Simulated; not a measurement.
# I(V) of Cr(100) / 1 layer LiF / Cr(100), part 2 of 2

Wanted: I(V), the biased transmission and the potential profile of Cr(100) / 1 layer LiF / Cr(100).

unnamed code; plane-wave DFT, PBE+D3(BJ), PAW files; relaxation of a short slab with its lowest layers held; PAW set soft_1 (the session's first sound run).

So far. Step 2 (Relaxation of a short slab): One spacing between layers goes from 2.90 Å at the start to 2.12 Å. The largest force component on a free atom ends at 0.028 eV/Å, under the tolerance of 0.03, after 16 steps.

## Step 3: The bias sweep

Bulk layers are now laid under and over the relaxed middle, so that the leads repeat exactly. The density is solved on a 7×7 mesh with one point along the slab's normal, since vacuum closes the cell; the transmission takes a finer 18×18 mesh, because tunnelling weighs small parts of the zone. The current is taken at 300 K, and the energy step of 0.036 eV resolves that Fermi function; the density is filled with the wider smearing of 0.1 eV, which the coarser mesh needs. The outer part of each lead acts as a reservoir.

This step: plane-wave DFT, PBE, PAW files; density and current solved under bias between two reservoirs (Landauer), middle relaxed in a short slab, bulk layers laid on; PAW set soft_1.

System of this step: Cr(100) / 1 layer LiF / Cr(100). The cell holds 33 atoms: 31 Cr, 1 F and 1 Li. Its edges and angles: a = 2.884 Å, b = 2.884 Å, c = 59.578 Å, α = 90.0°, β = 90.0°, γ = 90.0°. It derives from LiF and Cr. Regions: left lead, 16 atoms (16 Cr); barrier, 2 atoms (1 F and 1 Li); right lead, 15 atoms (15 Cr). Vacuum lies along c.

Input file input.yaml:

```yaml
crystal:
  lattice:
    - [2.8839, 0.0, 0.0]
    - [0.0, 2.8839, 0.0]
    - [0.0, 0.0, 59.5777056303]
  atoms:
    - { symbol: Cr, position: [0.5, 0.5, 0.1174936149] }
    - { symbol: Cr, position: [0.0, 0.0, 0.1416964603] }
    - { symbol: Cr, position: [0.5, 0.5, 0.1658993057] }
    - { symbol: Cr, position: [0.0, 0.0, 0.1901021511] }
    - { symbol: Cr, position: [0.5, 0.5, 0.2143049966] }
    - { symbol: Cr, position: [0.0, 0.0, 0.238507842] }
    - { symbol: Cr, position: [0.5, 0.5, 0.2627106874] }
    - { symbol: Cr, position: [0.0, 0.0, 0.2869135328] }
    - { symbol: Cr, position: [0.5, 0.5, 0.3111163782] }
    - { symbol: Cr, position: [0.0, 0.0, 0.3353192237] }
    - { symbol: Cr, position: [0.5, 0.5, 0.3595220691] }
    - { symbol: Cr, position: [0.0, 0.0, 0.3837249145] }
    - { symbol: Cr, position: [0.5, 0.5, 0.4079277599] }
    - { symbol: Cr, position: [0.0, 0.0, 0.4321306054] }
    - { symbol: Cr, position: [0.5, 0.5, 0.4568731575] }
    - { symbol: Cr, position: [0.0, 0.0, 0.4771347641] }
    - { symbol: F, position: [0.0, 0.0, 0.5129349617] }
    - { symbol: Li, position: [0.5, 0.5, 0.5132624956] }
    - { symbol: Cr, position: [0.0, 0.0, 0.5489195539] }
    - { symbol: Cr, position: [0.5, 0.5, 0.5678693946] }
    - { symbol: Cr, position: [0.0, 0.0, 0.5920722401] }
    - { symbol: Cr, position: [0.5, 0.5, 0.6162750855] }
    - { symbol: Cr, position: [0.0, 0.0, 0.6404779309] }
    - { symbol: Cr, position: [0.5, 0.5, 0.6646807763] }
    - { symbol: Cr, position: [0.0, 0.0, 0.6888836218] }
    - { symbol: Cr, position: [0.5, 0.5, 0.7130864672] }
    - { symbol: Cr, position: [0.0, 0.0, 0.7372893126] }
    - { symbol: Cr, position: [0.5, 0.5, 0.761492158] }
    - { symbol: Cr, position: [0.0, 0.0, 0.7856950034] }
    - { symbol: Cr, position: [0.5, 0.5, 0.8098978489] }
    - { symbol: Cr, position: [0.0, 0.0, 0.8341006943] }
    - { symbol: Cr, position: [0.5, 0.5, 0.8583035397] }
    - { symbol: Cr, position: [0.0, 0.0, 0.8825063851] }
kpoints:
  mp_grid: { grid: [7, 7, 1] }
hamiltonian:
  xc: pbe
  pseudopotentials: { kind: paw, paw: { folder: soft_1 } }
scf:
  occupations: { method: fermi_dirac, width: 0.1 }
  max_iter: 80
output:
  current_voltage:
    leads: [[5, 7], [26, 28]]
    bias: [0.25, 0.5, 1.0]
    kmesh: [18, 18]
    de: 0.036
    electrode_ends: [15, 18]
  write_potential: true
  write_density: true
  volumetric_format: npy
  elf: true
```

Started as:

```sh
dft run input.yaml --threads 4 --pin off --max-ram 15360MiB --backend cpu --events-out ev --progress --plain --runs-dir out
```

Numbers of over 12 decimals in the logs are rounded to 6 here.

What it wrote:

```text
[...]
Crystal: 33 atoms, lattice volume = 495.501 Å³
Basis set: ecut = 420 eV, 9667 PW (Γ)
Bands: 267, of which v1, the nominal top of the filled ones, is band 222 counted from 1 (221 counted from 0)
Symmetry: 8 space group operations
[...]
k-points: 10 of 49
[...]
SCF iter   1: F=—  HF=-105775.984813 eV  |F-HF|=—  |Δ(HF+E_count)|=         —  Δρ=2.24e-1  dr2=1.37e3  ethr=3.10e-3  ⟨swp⟩=7.1  Hψ=10594  notcnv=0
[...]
SCF iter  18: F=-105718.611696 eV  HF=-105718.611696 eV  |F-HF|=4.83e-8  |Δ(HF+E_count)|=   3.45e-8  Δρ=1.91e-6  dr2=7.25e-8  ethr=2.25e-11  ⟨swp⟩=13.7  Hψ=10408  notcnv=0
SCF 1 converged in 18 iterations: F = -105718.611696 eV  dr2 = 7.25e-8
[...]
bias +0 V, iteration  1: dr2 2.68e-2 eV, mean Fermi level 13.3702 eV
bias +0 V, iteration  2: dr2 7.98e-3 eV, mean Fermi level 13.3739 eV
bias +0 V, iteration  3: dr2 1.67e-3 eV, mean Fermi level 13.3720 eV
bias +0 V, iteration  4: dr2 5.62e-4 eV, mean Fermi level 13.3719 eV
bias +0 V, iteration  5: dr2 4.26e-5 eV, mean Fermi level 13.3724 eV
bias +0 V, iteration  6: dr2 4.49e-6 eV, mean Fermi level 13.3725 eV
bias +0 V, iteration  7: dr2 5.88e-7 eV, mean Fermi level 13.3726 eV
bias +0 V, iteration  8: dr2 1.29e-7 eV, mean Fermi level 13.3726 eV
bias +0 V, iteration  9: dr2 3.04e-8 eV, mean Fermi level 13.3727 eV
bias +0.25 V, iteration  1: dr2 2.34e2 eV, mean Fermi level 13.3693 eV
bias +0.25 V, iteration  2: dr2 6.02e1 eV, mean Fermi level 13.3713 eV
bias +0.25 V, iteration  3: dr2 1.70e0 eV, mean Fermi level 13.3647 eV
bias +0.25 V, iteration  4: dr2 1.64e-1 eV, mean Fermi level 13.3705 eV
bias +0.25 V, iteration  5: dr2 3.38e-2 eV, mean Fermi level 13.3678 eV
bias +0.25 V, iteration  6: dr2 5.18e-3 eV, mean Fermi level 13.3683 eV
bias +0.25 V, iteration  7: dr2 9.34e-4 eV, mean Fermi level 13.3686 eV
bias +0.25 V, iteration  8: dr2 5.96e-5 eV, mean Fermi level 13.3687 eV
bias +0.25 V, iteration  9: dr2 8.33e-6 eV, mean Fermi level 13.3687 eV
bias +0.25 V, iteration 10: dr2 9.07e-7 eV, mean Fermi level 13.3687 eV
bias +0.25 V, iteration 11: dr2 1.69e-7 eV, mean Fermi level 13.3687 eV
bias +0.25 V, iteration 12: dr2 3.02e-8 eV, mean Fermi level 13.3687 eV
bias +0.5 V, iteration  1: dr2 1.23e-1 eV, mean Fermi level 13.3649 eV
bias +0.5 V, iteration  2: dr2 4.58e-2 eV, mean Fermi level 13.3646 eV
bias +0.5 V, iteration  3: dr2 8.00e-3 eV, mean Fermi level 13.3645 eV
bias +0.5 V, iteration  4: dr2 2.81e-3 eV, mean Fermi level 13.3646 eV
bias +0.5 V, iteration  5: dr2 9.39e-4 eV, mean Fermi level 13.3646 eV
bias +0.5 V, iteration  6: dr2 7.65e-5 eV, mean Fermi level 13.3646 eV
bias +0.5 V, iteration  7: dr2 1.45e-5 eV, mean Fermi level 13.3646 eV
bias +0.5 V, iteration  8: dr2 4.87e-6 eV, mean Fermi level 13.3646 eV
bias +0.5 V, iteration  9: dr2 1.18e-6 eV, mean Fermi level 13.3646 eV
bias +0.5 V, iteration 10: dr2 2.54e-7 eV, mean Fermi level 13.3646 eV
bias +0.5 V, iteration 11: dr2 4.19e-8 eV, mean Fermi level 13.3646 eV
bias +1 V, iteration  1: dr2 3.30e-1 eV, mean Fermi level 13.3571 eV
bias +1 V, iteration  2: dr2 1.46e-1 eV, mean Fermi level 13.3573 eV
bias +1 V, iteration  3: dr2 2.73e-2 eV, mean Fermi level 13.3576 eV
bias +1 V, iteration  4: dr2 4.71e-3 eV, mean Fermi level 13.3577 eV
bias +1 V, iteration  5: dr2 9.17e-4 eV, mean Fermi level 13.3577 eV
bias +1 V, iteration  6: dr2 2.98e-4 eV, mean Fermi level 13.3575 eV
bias +1 V, iteration  7: dr2 1.75e-4 eV, mean Fermi level 13.3575 eV
bias +1 V, iteration  8: dr2 3.66e-5 eV, mean Fermi level 13.3575 eV
bias +1 V, iteration  9: dr2 1.32e-5 eV, mean Fermi level 13.3575 eV
bias +1 V, iteration 10: dr2 4.09e-6 eV, mean Fermi level 13.3575 eV
bias +1 V, iteration 11: dr2 9.41e-7 eV, mean Fermi level 13.3575 eV
bias +1 V, iteration 12: dr2 1.59e-7 eV, mean Fermi level 13.3575 eV
bias +1 V, iteration 13: dr2 3.41e-8 eV, mean Fermi level 13.3575 eV
transmission: 161 of 1595 steps passed
transmission: 319 of 1595 steps passed
[...]
transmission: 1595 of 1595 steps passed
[...]
SCF converged after 18 iterations
Free energy (F): -105718.611696 eV
[...]
Internal energy: -105717.521712 eV  (E = F + TS)
E sigma→0 (E₀):  -105718.066704 eV
Entropy (-TS):   -1.089985 eV (-33.030 meV/atom)
Fermi energy:    13.371224 eV
[...]
--- Band table (eV; the first three rows and the last of 10) ---
  k-point 0: bands = [... 218 lower, 13.0442, 13.0885, 13.1435, 13.1435, 13.1570, 13.1931, 13.1936, 13.2526, ... 41 higher]
  k-point 1: bands = [... 218 lower, 13.2238, 13.2694, 13.3711, 13.3791, 13.3796, 13.4551, 13.4673, 13.4784, ... 41 higher]
  k-point 2: bands = [... 218 lower, 13.1501, 13.2153, 13.2800, 13.4065, 13.4887, 13.5080, 13.5374, 13.6145, ... 41 higher]
  k-point 9: bands = [... 218 lower, 13.9679, 14.0332, 14.1797, 14.1944, 14.2817, 14.2820, 14.2829, 14.2831, ... 41 higher]
--- Current–voltage curve ---
  leads      : [5, 7] from 7.00 to 25.75 and [26, 28] from 33.83 to 52.58 Å, reservoirs outside 18.93 and 40.65
  electrodes : end at 28.43 and 32.70 Å
  density    : 530 bands, filled at a thermal energy of 1.000e-1 eV; current at 300 K
  bias (V)   current (A)   every other point   every other energy   edges, levels   drop (V)   electrons moved   misfit (meV)   iterations
        +0      0.0000e0            0.0000e0             0.0000e0        0.0000e0     +0.000            0.00e0           66.6   9
     +0.25     1.0454e-6           1.5404e-6            1.0514e-6       3.2373e-8     +0.240           3.14e-3           69.8   12
      +0.5     2.1092e-6           2.5128e-6            2.1154e-6       2.7312e-8     +0.482           7.34e-3           69.3   11
        +1     3.0985e-6           2.9199e-6            3.0984e-6       1.4643e-7     +0.951           1.51e-2           70.2   13
  At 0 V the conductance is 3.6313e-6 S, 4.3661e13 S/m².
```

Run time: 33 min. Hardware: 4 threads of Arm Neoverse V1, shared host; peak memory 6.2 GiB; 2.1 h of CPU time.

Numbers from this step:

```yaml
free_energy: -105718.6117 eV
energy_at_zero_smearing: -105718.0667 eV
fermi_energy: 13.37 eV
conductance_at_0_v: 4.37e13 S/m²
conductance_at_0_v_per_cell: 0.04687 G₀
current_at_0p25_v: 1.05e-6 A
voltage_drop_at_0p25_v: 0.2401 V
current_at_0p5_v: 2.11e-6 A
voltage_drop_at_0p5_v: 0.4822 V
current_at_1_v: 3.10e-6 A
voltage_drop_at_1_v: 0.9507 V
cell_area: 8.317 Å²
i_v_at_the_lowest_positive_bias_per_cell: 0.05397 G₀
```

Cell area 8.317 Å². Table of current through one cell, I by bias:

| bias (V) | current through one cell, I (μA) |
| --- | --- |
| 0.000 | 0 |
| 0.250 | 1.05 |
| 0.500 | 2.11 |
| 1.000 | 3.10 |

Curves for up to five of the biases; the window between the two Fermi levels is ±V/2. The transmission per spin, zone mean by energy, zero at the mean Fermi level; read off at these points:

```
energy (eV)     0 V  0.25 V   0.5 V     1 V
     -0.792       -       -       -   0.109
     -0.720       -       -       -   0.105
     -0.648       -       -       -  0.0721
     -0.612       -       -       -  0.0613
     -0.540       -       -   0.104  0.0524
     -0.468       -       -   0.114  0.0487
     -0.396       -   0.115  0.0862  0.0534
     -0.360       -   0.123  0.0600  0.0613
     -0.288   0.164   0.102  0.0615  0.0420
     -0.216  0.0907  0.0778  0.0713  0.0432
     -0.144  0.0883  0.0636  0.0712  0.0417
     -0.108  0.0647  0.0960  0.0788  0.0404
     -0.036  0.0442  0.0672  0.0817  0.0411
      0.000  0.0407  0.0495  0.0581  0.0402
      0.036  0.0514  0.0415  0.0510  0.0392
      0.108  0.0589  0.0340  0.0380  0.0358
      0.144  0.0480  0.0380  0.0292  0.0389
      0.216  0.0405  0.0386  0.0301  0.0390
      0.288  0.0471  0.0335  0.0287  0.0212
      0.360       -  0.0417  0.0322  0.0212
      0.396       -  0.0416  0.0252  0.0299
      0.468       -       -  0.0397  0.0444
      0.540       -       -  0.0536  0.0461
      0.612       -       -       -  0.0424
      0.648       -       -       -  0.0276
      0.720       -       -       -  0.0650
      0.792       -       -       -  0.0768
```

The open channels of the leads at 0 V, zone mean by energy, zero at the Fermi level:

```
energy (eV)  channels left  channels right
     -0.288           1.19            1.22
     -0.252           1.22            1.22
     -0.216           1.19            1.22
     -0.180           1.23            1.19
     -0.144           1.23            1.23
     -0.108           1.31            1.28
     -0.072           1.43            1.40
     -0.036           1.34            1.41
      0.000           1.29            1.31
      0.036           1.34            1.29
      0.072           1.33            1.36
      0.108           1.33            1.38
      0.144           1.34            1.34
      0.180           1.28            1.35
      0.216           1.55            1.55
      0.252           1.60            1.60
      0.288           1.66            1.62
```

Table of Hartree potential energy less that at 0 V, planar mean by z:

```
z (Å)  0.25 V (eV)  0.5 V (eV)  1 V (eV)
  0.0     -0.00487    -0.00922   -0.0164
  2.5       0.0590       0.118     0.239
  5.0        0.116       0.232     0.466
  7.5        0.121       0.242     0.484
 10.0        0.121       0.242     0.485
 12.5        0.120       0.240     0.481
 15.0        0.119       0.238     0.477
 17.5        0.117       0.236     0.470
 20.0        0.116       0.235     0.466
 22.5        0.116       0.236     0.464
 25.0        0.114       0.235     0.459
 27.5        0.110       0.229     0.448
 30.0       0.0391      0.0806     0.157
 32.5       -0.101      -0.233    -0.481
 35.0       -0.116      -0.241    -0.479
 37.5       -0.120      -0.243    -0.478
 40.0       -0.123      -0.246    -0.481
 42.5       -0.125      -0.249    -0.489
 45.0       -0.127      -0.254    -0.504
 47.5       -0.128      -0.257    -0.512
 50.0       -0.128      -0.257    -0.515
 52.5       -0.129      -0.258    -0.515
 55.0       -0.118      -0.235    -0.468
 57.5      -0.0580      -0.115    -0.229
```

ELF in the ca plane at fractional y = 0.000, with atoms of Cr and F within 0.2 Å of it. It is the smooth field of the valence electrons, not physical close to the nuclei.

Ten even steps from '0' (0.05) to '9' (0.90), each cell a mean:
```
41378612313785232268730687860378623227862141
52233213421332144234310378730133324313331343
44211134442111344321110034300111234421113444
44433454444334444443331000001334444443344444
44322344444222444432221011101222344432224444
53211124531111244222210257620012224421112453
42256413412664133246620588850256523325652242
31389712313996222279830775770389722238972131
```
Columns run along c (16.0 Å, from fractional 0.36 to 0.63 of the cell), rows up along a (2.9 Å). Atoms in or near the plane, at fractional coordinates: Cr at (0.38, 0.00), Cr at (0.43, 0.00), Cr at (0.48, 0.00), F at (0.51, 0.00), Cr at (0.55, 0.00), Cr at (0.59, 0.00).

Electrostatic potential energy in the ca plane at fractional y = 0.000, with atoms of Cr and F within 0.2 Å of it. With pseudopotentials it is smooth inside the atoms' cores, unlike the true potential.

Values in eV, 5 rows by 16 columns, each cell a mean:
```
  6 -18   2   2 -18   5  -8 -15   3 -12  -1 -18   6 -12 -11  12
 13   3  12  12   3  13   9   5  14  13  11   3  13   7   7  14
 14  13  14  14  13  14  14  13  14  14  14  13  14  13  14  14
 11  -7   9  10  -7  11   3  -4  12   7   8  -7  11  -1   0  14
  4 -17  -1   0 -16   2 -10 -15  -2 -17  -3 -16   3 -13 -13  11
```
Columns run along c (16.0 Å, from fractional 0.36 to 0.63 of the cell; values clipped at the 3rd and 97th percentile), rows up along a (2.9 Å). Atoms in or near the plane, at fractional coordinates: Cr at (0.38, 0.00), Cr at (0.43, 0.00), Cr at (0.48, 0.00), F at (0.51, 0.00), Cr at (0.55, 0.00), Cr at (0.59, 0.00).

Valence density in the ca plane at fractional y = 0.000, with atoms of Cr and F within 0.2 Å of it. It is the smooth field of the valence electrons, not physical close to the nuclei.

Ten even steps from '0' (0 e/Å³) to '9' (20 e/Å³), each cell a mean:
```
37400000374000026510014200037410003651000037
01100000010000001100000000001100000110000001
00000000000000000000000000000000000000000000
00000000000000000000000000000000000000000000
00000000000000000000000000000000000000000000
00000000000000000000000000000000000000000000
24200000242000013300002100014200001320000014
59510001595000039720026400049610004961000049
```
Columns run along c (16.0 Å, from fractional 0.38 to 0.65 of the cell), rows up along a (2.9 Å). Atoms in or near the plane, at fractional coordinates: Cr at (0.38, 0.00), Cr at (0.43, 0.00), Cr at (0.48, 0.00), F at (0.51, 0.00), Cr at (0.55, 0.00), Cr at (0.59, 0.00), Cr at (0.64, 0.00).

The biased cycles converged, and the potential of a lead differs from one period to the next by at most 70 meV, more than the few hundredths of an eV wanted.

By hand: at 1 V the transmission averages 0.0399 per spin between −V/2 and V/2, so I ≈ G0 T V = 7.748×10⁻⁵ S × 0.0399 × 1 V = 3.1e-6 A, against 3.1e-6 A from the program's sum.

## Step 4: Differences of the sweep

This step: plane-wave DFT, PBE, PAW files; density and current solved under bias between two reservoirs (Landauer), differences of the sweep; PAW set soft_1.

The dI/dV by differences by bias:

```
bias (V)  dI/dV by differences (G0 a cell)
   0.125                            0.0540
   0.375                            0.0549
   0.750                            0.0255
```

## Step 5: Summary of results

| Quantity | Value |
| --- | --- |
| conductance at 0 V | 4.4e13 S/m² |
| current density at 0.25 V | 1.26e13 A/m² |
| current density at 0.5 V | 2.54e13 A/m² |
| current density at 1 V | 3.73e13 A/m² |
| voltage drop at 1 V | 0.951 V |

The junction passes 3.7e13 A/m² at 1 V and has a conductance of 4.4e13 S/m² at 0 V. With 0.047 G0 per surface cell the junction is in the tunnelling regime. 95.1 % of the bias falls between the cuts in the two leads at 1 V, the rest at the reservoirs. I/V changes by a factor of 0.74 from 0.25 to 1 V: the curve is sublinear. The leads' potential fails to repeat by up to 70 meV, more than the few hundredths of an eV wanted. On every other k-point the current differs by up to 47 % (at 0.25 V), so the mesh isn't converged. A semilocal functional makes the barrier's gap too small, which is expected to leave the current too high. The runs have no spin polarisation, although Cr can order magnetically, which would change the channels. The LiF is strained by 1.3 % in plane.

[Logs are printed without paths, hosts, clocks, repeated set-up lines and the standing remarks that a program may print on its own settings, such as how far it seeks lower states.]

[Hosts, paths, dates, database ids (printed as entryN), source tags and the programs' standing remarks are cut or masked in the printed files.]
